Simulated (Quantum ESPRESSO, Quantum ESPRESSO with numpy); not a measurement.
# KMgBr3 (invented, perovskite type): polar coupling, polarons and model mobilities

Estimate the carrier mobilities of KMgBr3 (invented, perovskite type) from masses, dielectric constants, phonons and deformation potentials. The cell was relaxed beforehand at this level; its volume lies 0.3 % under that of the starting entry.

Program: Quantum ESPRESSO 7.5. Level of theory: DFT PBE, scalar-relativistic, plane waves, GBRV ultrasoft pseudopotentials. Results are calculated unless marked as measured.

## 1. Set-up

Symmetry: Pm-3m, No. 221, cubic system. The conventional cell has a = 5.354 Å, b = 5.354 Å, c = 5.354 Å, α = 90.00°, β = 90.00°, γ = 90.00°. K has 12 Br at 3.79 Å nearest. Nearest to Mg lie 6 Br at 2.68 Å. Br has 2 Mg at 2.68 Å and 4 K at 3.79 Å nearest. Farther neighbours and most contacts between anions are not listed.

## 2. Ground state

The self-consistent density of the unstrained cell, on which its band runs build.

scf.in

```
&CONTROL
  calculation = 'scf'
  prefix      = 'x'
  outdir      = './tmp'
  pseudo_dir  = './pseudo'
  tprnfor     = .true.
  tstress     = .true.
/
&SYSTEM
  ibrav       = 0
  nat         = 5
  ntyp        = 3
  ecutwfc     = 45.0
  ecutrho     = 270.0
  occupations = 'fixed'
  nbnd        = 22
/
&ELECTRONS
  conv_thr         = 1.0d-12
  mixing_beta      = 0.7
  electron_maxstep = 100
/
ATOMIC_SPECIES
 K      39.0983  K.upf
 Mg     24.3050  Mg.upf
 Br     79.9040  Br.upf
CELL_PARAMETERS angstrom
     5.354254915    0.000000000    0.000000000
     0.000000000    5.354254915    0.000000000
     0.000000000    0.000000000    5.354254915
ATOMIC_POSITIONS crystal
 K      0.000000000   0.000000000   0.000000000
 Mg     0.500000000   0.500000000   0.500000000
 Br     0.500000000   0.500000000   0.000000000
 Br     0.500000000   0.000000000   0.500000000
 Br     0.000000000   0.500000000   0.500000000
K_POINTS automatic
 4 4 4 0 0 0
```

Command:

```sh
$ OMP_NUM_THREADS=1 mpirun -n 4 pw.x -nk 4 -in scf.in > scf.out
```

The program printed:

```text
Program PWSCF v.7.5

     This program is part of the open-source Quantum ESPRESSO suite
     for quantum simulation of materials; please cite
         "P. Giannozzi et al., J. Phys.:Condens. Matter 21 395502 (2009);
         "P. Giannozzi et al., J. Phys.:Condens. Matter 29 465901 (2017);
         "P. Giannozzi et al., J. Chem. Phys. 152 154105 (2020);
     in publications or presentations arising from this work. More details at

     Message from routine setup:
[...]
Total force =     0.000000     Total SCF correction =     0.000000

     Computing stress (Cartesian axis) and pressure

          total   stress  (Ry/bohr**3)                   (kbar)     P=       -0.02
[...]
0.00000000  -0.00000012   0.00000000            0.00       -0.02        0.00
   0.00000000   0.00000000  -0.00000012            0.00        0.00       -0.02

     Writing all to output data dir ./tmp/x.save/ :
     XML data file, charge density, pseudopotentials, collected wavefunctions

   JOB DONE.
[key lines of the parts left out:]
!    total energy              =    -323.42696950 Ry
convergence has been achieved in  10 iterations
```

Wall time 25 s (4 MPI ranks of Intel Xeon Platinum 8488C (Sapphire Rapids), shared host); peak memory 0.16 GiB.

A gap read on the k-mesh alone can miss the band edges.

Numbers from this step:

| Item | Value |
| --- | --- |
| free energy | -4400.4481 eV |
| energy per atom | -880.0896 eV |
| volume per atom | 30.70 Å³ |
| pressure | -0.002 GPa |
| gap on the ground-state mesh | 2.665 eV |

At this level the gap is 2.66 eV on the k-mesh of the self-consistent run, which can miss the band edges.

## 3. Curvature at the band edges

Central differences along 13 directions give the curvature at each extremum. Two step lengths are used, which the caption names.

bands.in

```
&CONTROL
  verbosity = 'high'
  calculation = 'bands'
  prefix      = 'x'
  outdir      = './tmp'
  pseudo_dir  = './pseudo'
/
&SYSTEM
  nbnd = 31
  ibrav       = 0
  nat         = 5
  ntyp        = 3
  ecutwfc     = 45.0
  ecutrho     = 270.0
  occupations = 'fixed'
/
&ELECTRONS
  diago_full_acc = .true.
  diago_thr_init = 1.0d-9
  conv_thr         = 1.0d-12
  mixing_beta      = 0.7
  electron_maxstep = 100
/
ATOMIC_SPECIES
 K      39.0983  K.upf
 Mg     24.3050  Mg.upf
 Br     79.9040  Br.upf
CELL_PARAMETERS angstrom
     5.354254915    0.000000000    0.000000000
     0.000000000    5.354254915    0.000000000
     0.000000000    0.000000000    5.354254915
ATOMIC_POSITIONS crystal
 K      0.000000000   0.000000000   0.000000000
 Mg     0.500000000   0.500000000   0.500000000
 Br     0.500000000   0.500000000   0.000000000
 Br     0.500000000   0.000000000   0.500000000
 Br     0.000000000   0.500000000   0.500000000
K_POINTS crystal
 159
   0.000000000  0.000000000  0.000000000 1
   0.006817249  0.000000000  0.000000000 1
   0.000000000  0.006817249  0.000000000 1
   0.000000000  0.000000000  0.006817249 1
   0.004820523  0.004820523  0.000000000 1
   0.004820523 -0.004820523  0.000000000 1
   0.004820523  0.000000000  0.004820523 1
   0.004820523  0.000000000 -0.004820523 1
      [... 151 more points cut here ...]
```

Command:

```sh
$ OMP_NUM_THREADS=1 mpirun -n 4 pw.x -nk 4 -in bands.in > bands.out
```

The program printed:

```text
[banner, memory and clock lines left out]
Program PWSCF v.7.5

     Atomic positions and unit cell read from directory:
     ./tmp/x.save/

     Message from routine setup:
     using ibrav=0 with symmetry is DISCOURAGED, use correct ibrav instead

     G-vector sticks info

     bravais-lattice index     =            0
     lattice parameter (alat)  =      10.1181  a.u.
     unit-cell volume          =    1035.8425 (a.u.)^3
     number of atoms/cell      =            5
     number of atomic types    =            3
     number of electrons       =        40.00
[...]
8.9399   8.9402   8.9402  11.8221  11.8230  11.8230  13.6250

          k = 0.0000 0.0000 0.0068 (  5257 PWs)   bands (ev):

[...]
8.9399   8.9402   8.9402  11.8221  11.8230  11.8230  13.6245

     [... levels at further points cut ...]
          k = 0.0148-0.0148-0.0148 (  5287 PWs)   bands (ev):

[...]
-9.9304  -9.9304  -9.9304  -0.6222  -0.6156  -0.6156   1.5896   1.5896
     1.5941   1.8759   1.8861   1.8861   5.0368   6.6759   8.5501   8.5501
     8.9447   8.9461   8.9461  11.8156  11.8253  11.8253  13.6054

     XML data file, pseudopotentials, collected wavefunctions
```

Run time: 3 min. Hardware: 4 MPI ranks; peak memory 0.13 GiB; 12 min of CPU time.

Numbers from this step:

* gap: 2.665 eV
* least direct gap at the extrema: 3.137 eV

Principal masses from central differences at 0.008 and 0.03 1/Å; none where several bands meet, where no mass tensor could be fitted or where the gap at the point is too small for a parabola; 0.04 and 0.08 1/Å away from Γ, extrapolated to zero step, since the plane-wave count jumps with k. Band extrema:

| band | point | k1 | k2 | k3 | valleys in the zone | degeneracy | E - E_VBM (eV) | direct gap there (eV) | m1 (m_e) | m2 (m_e) | m3 (m_e) | DOS mass of one valley (m_e) | conductivity mass (m_e) | non-parabolicity (1/eV) |
| --- | --- | --- | --- | --- | --- | --- | --- | --- | --- | --- | --- | --- | --- | --- |
| conduction | Γ | 0 | 0 | 0 | 1 | 1 | 2.665 | 3.137 | 0.27 | 0.27 | 0.27 | 0.27 | 0.27 | - |
| valence | R | -0.5 | -0.5 | -0.5 | 1 | 3 | 0 | 5.343 | - | - | - | - | - | - |
| valence | Γ | 0 | 0 | 0 | 1 | 3 | -0.4725 | 3.137 | - | - | - | - | - | - |

The refined gap is 2.665 eV, within a few meV of the value on the ground-state mesh. The valence top is threefold here, which spin–orbit coupling would split.

## 4. Deformation potentials

Levels of different cells share no zero. Differences between bands need none; single edges are taken against the potential at the nuclei and a deep semicore band.

This step: DFT PBE, scalar-relativistic, plane waves, GBRV ultrasoft pseudopotentials (Quantum ESPRESSO with numpy post-processing).

This step gave:

```yaml
bulk_modulus: 25.6 GPa
conduction_volume_potential: -1.218 eV, from the deepest semicore band
valence_volume_potential: 2.505 eV, from the deepest semicore band
c11: 45.9 GPa
c12: 15.4 GPa
c44: 13.4 GPa
effective_acoustic_potentials: 1.22 eV, electrons, as the scattering model takes them: the volume part, with a shear part where a uniaxial potential or b and d were obtained; below cubic symmetry the r.m.s. over the strain directions that were run, each counted once
volume_deformation_potential_of_the_gap: -3.723 eV, dE_gap/dlnV
pressure_coefficient_of_the_gap: 145.3 meV/GPa
```

Central differences at +-0.01; hydro per unit volume strain; trig: xy = yz = xz; mean over a degenerate set; potential at the nuclei: smooth potential under a Gaussian of 0.2 Å, mean over atoms; neither reference gives absolute potentials. Deformation, by row:

| strain | band | point | kx (Å⁻¹) | ky (Å⁻¹) | kz (Å⁻¹) | dE/d(strain), from the electrostatic potential at the nuclei (eV) | the same from the deepest semicore band (eV) | lowest branch less the mean (eV) | highest branch less the mean (eV) |
| --- | --- | --- | --- | --- | --- | --- | --- | --- | --- |
| hydro | conduction | Γ | 0 | 0 | 0 | -3.657 | -1.218 | - | - |
| hydro | valence | R | -0.587 | -0.587 | -0.587 | 0.066 | 2.505 | 0 | 0 |
| zz | conduction | Γ | 0 | 0 | 0 | -3.661 | -1.221 | - | - |
| zz | valence | R | -0.587 | -0.587 | -0.587 | 0.068 | 2.509 | -0.74 | 1.479 |
| trig | conduction | Γ | 0 | 0 | 0 | 0.005 | 0.006 | - | - |
| trig | valence | R | -0.587 | -0.587 | -0.587 | -0.003 | -0.002 | -1.143 | 0.572 |

One per cent more volume, by uniform scaling, moves the gap of 2.66 eV by -37 meV.

## 5. Zone-centre phonons and dielectric response

Polar scattering is set by the two dielectric constants and the longitudinal optical modes, which linear response at the zone centre gives.

This step: DFT PBE, scalar-relativistic, plane waves, GBRV ultrasoft pseudopotentials (Quantum ESPRESSO 7.5).

ph.in

```
phonons
&INPUTPH
  prefix = 'x'
  outdir = './tmp'
  fildyn = 'g.dyn'
  tr2_ph = 1.0d-16
  epsil  = .true.
/
0.000000000 0.000000000 0.000000000
```

scf.in is that of step 2.

Command:

```sh
$ OMP_NUM_THREADS=1 mpirun -n 4 ph.x -nk 4 -in ph.in > ph.out
```

The program printed:

```text
[banner, memory and clock lines left out]
Program PHONON v.7.5

     ./tmp/x.save/

     IMPORTANT: XC functional enforced from input :
     Exchange-correlation= PBE
                           (   1   4   3   4   0   0   0)
     Any further DFT definition will be discarded
     Please, verify this is what you really want

     G-vector sticks info

     Reading collected, re-writing distributed wavefunctions in ./tmp/

     Number and degeneracy of irreps per q-point
       N         xq(1)         xq(2)         xq(3)   N irreps
[...]
freq (    3) =      -0.197140 [THz] =      -6.575897 [cm-1]
[...]
freq (   14) =       5.620408 [THz] =     187.476638 [cm-1]
     freq (   15) =       5.620408 [THz] =     187.476638 [cm-1]
 **************************************************************************

     Mode symmetry, O_h (m-3m)  point group:

     freq (   1-   3) =         -6.6  [cm-1]   --> T_1u G_15  G_4- I
     freq (   4-   6) =         30.0  [cm-1]   --> T_1u G_15  G_4- I
     freq (   7-   9) =         43.7  [cm-1]   --> T_2u G_25  G_5-
     freq (  10-  12) =         83.3  [cm-1]   --> T_1u G_15  G_4- I
     freq (  13-  15) =        187.5  [cm-1]   --> T_1u G_15  G_4- I
```

Wall time 14 min (4 MPI ranks); peak memory 0.18 GiB; 54 min of CPU time.

ε∞:

```
3.18 0.00 0.00
0.00 3.18 0.00
0.00 0.00 3.18
```

Born charge (rows field, columns displacement), before the sum rule (e), principal values of the symmetric part by kind of site:

| atom | atoms with these values | low | middle | high | mean |
| --- | --- | --- | --- | --- | --- |
| K1 | 1 | 1.31 | 1.31 | 1.31 | 1.31 |
| Mg2 | 1 | 2.46 | 2.46 | 2.46 | 2.46 |
| Br3 | 3 | -2.12 | -0.83 | -0.83 | -1.26 |

In full for Br3:

```
-0.83  0.00  0.00
 0.00 -0.83  0.00
 0.00  0.00 -2.12
```

Normalised displacements of the dynamical-matrix file; no sum rule. Modes at Γ, with each element's share of the kinetic energy (negative means imaginary):

| mode | frequency (cm⁻¹) | symmetry | K % | Mg % | Br % |
| --- | --- | --- | --- | --- | --- |
| 1 | -6.6 | T_1u G_15 G_4- I | 11 | 8 | 81 |
| 2 | -6.6 | T_1u G_15 G_4- I | 11 | 8 | 81 |
| 3 | -6.6 | T_1u G_15 G_4- I | 11 | 8 | 81 |
| 4 | 30.0 | T_1u G_15 G_4- I | 87 | 0 | 13 |
| 5 | 30.0 | T_1u G_15 G_4- I | 87 | 0 | 13 |
| 6 | 30.0 | T_1u G_15 G_4- I | 87 | 0 | 13 |
| 7 | 43.7 | T_2u G_25 G_5- | 0 | 0 | 100 |
| 8 | 43.7 | T_2u G_25 G_5- | 0 | 0 | 100 |
| 9 | 43.7 | T_2u G_25 G_5- | 0 | 0 | 100 |
| 10 | 83.3 | T_1u G_15 G_4- I | 2 | 34 | 64 |
| 11 | 83.3 | T_1u G_15 G_4- I | 2 | 34 | 64 |
| 12 | 83.3 | T_1u G_15 G_4- I | 2 | 34 | 64 |
| 13 | 187.5 | T_1u G_15 G_4- I | 0 | 57 | 43 |
| 14 | 187.5 | T_1u G_15 G_4- I | 0 | 57 | 43 |
| 15 | 187.5 | T_1u G_15 G_4- I | 0 | 57 | 43 |

Displacements in mode 6 (30.0 cm⁻¹), the largest set to 1:
```
K1   0.85  1.00  0.00
Mg2  0.00 -0.01  0.00
Br3 -0.15 -0.18  0.00
Br4 -0.15 -0.08  0.00
Br5 -0.07 -0.18  0.00
```

Displacements in mode 8 (43.7 cm⁻¹), the largest set to 1:
```
K1   0.00  0.00  0.00
Mg2  0.00  0.00  0.00
Br3  0.00  0.08  0.00
Br4  0.00  0.00  1.00
Br5  0.00 -0.08 -1.00
```

The ε∞ is isotropic, 3.18. Mean Born charge (rows field, columns displacement), before the sum rule: K1 1.31, Mg2 2.46, Br3 -1.26 e.

## 6. Modes, infrared intensities and the static constant

The dynamical matrix is diagonalised with the sum rule, and the modes' dipoles give the ionic part of the static constant.

dynmat.in

```
&INPUT
  fildyn = 'g.dyn'
  asr    = 'simple'
  fileig = 'dynmat.eig'
  lperm  = .true.
/
```

Command:

```sh
$ dynmat.x -in dynmat.in > dynmat.out
```

The program printed:

```text
[banner, memory and clock lines left out]
Program DYNMAT v.7.5

     Reading Dynamical Matrix from file g.dyn
     ...Force constants read
     ...epsilon and Z* read
     A direction for q was not specified:TO-LO splitting will be absent

     Polarizability (A^3 units)
     multiply by 0.579227 for Clausius-Mossotti correction
        26.619943    0.000000    0.000000
         0.000000   26.619943    0.000000
         0.000000    0.000000   26.619943

     IR activities are in (D/A)^2/amu units

# mode   [cm-1]    [THz]      IR
    1     -0.00   -0.0000    0.0000
[...]
freq (    7) =       1.321054 [THz] =      44.065604 [cm-1]
[...]
freq (    8) =       1.321054 [THz] =      44.065604 [cm-1]
[...]
freq (    9) =       1.321054 [THz] =      44.065604 [cm-1]
[...]
freq (   14) =       5.639053 [THz] =     188.098560 [cm-1]
[...]
freq (   15) =       5.639053 [THz] =     188.098560 [cm-1]
[...]
( -0.050771   0.000000     0.292623   0.000000    -0.000000   0.000000   )
 (  0.291287   0.000000    -0.051004   0.000000    -0.000000   0.000000   )
 **************************************************************************
```

The job ended after 0.76 s (1 thread; peak memory 0.14 GiB).

Unit eigenvectors of the mass-weighted matrix after the sum rule; no LO-TO term. The modes at Γ (shares of kinetic energy by element, %):

| mode | frequency (cm⁻¹) | symmetry | K % | Mg % | Br % |
| --- | --- | --- | --- | --- | --- |
| 1 | 0.0 | T_1u G_15 G_4- I | 13 | 8 | 79 |
| 2 | 0.0 | T_1u G_15 G_4- I | 13 | 8 | 79 |
| 3 | 0.0 | T_1u G_15 G_4- I | 13 | 8 | 79 |
| 4 | 29.1 | T_1u G_15 G_4- I | 85 | 0 | 15 |
| 5 | 29.1 | T_1u G_15 G_4- I | 85 | 0 | 15 |
| 6 | 29.1 | T_1u G_15 G_4- I | 85 | 0 | 15 |
| 7 | 44.1 | T_2u G_25 G_5- | 0 | 0 | 100 |
| 8 | 44.1 | T_2u G_25 G_5- | 0 | 0 | 100 |
| 9 | 44.1 | T_2u G_25 G_5- | 0 | 0 | 100 |
| 10 | 84.2 | T_1u G_15 G_4- I | 2 | 34 | 64 |
| 11 | 84.2 | T_1u G_15 G_4- I | 2 | 34 | 64 |
| 12 | 84.2 | T_1u G_15 G_4- I | 2 | 34 | 64 |
| 13 | 188.1 | T_1u G_15 G_4- I | 0 | 58 | 42 |
| 14 | 188.1 | T_1u G_15 G_4- I | 0 | 58 | 42 |
| 15 | 188.1 | T_1u G_15 G_4- I | 0 | 58 | 42 |

(Part 1 of 2 ends here.)

[Launcher and loader lines and one remark on files are left out of these logs.]

[Logs are printed without paths, hosts, clocks, repeated set-up lines and the standing remarks that a program may print on its own settings, such as how far it seeks lower states.]

[Hosts, paths, dates, database ids (printed as entryN), source tags and the programs' standing remarks are cut or masked in the printed files.]
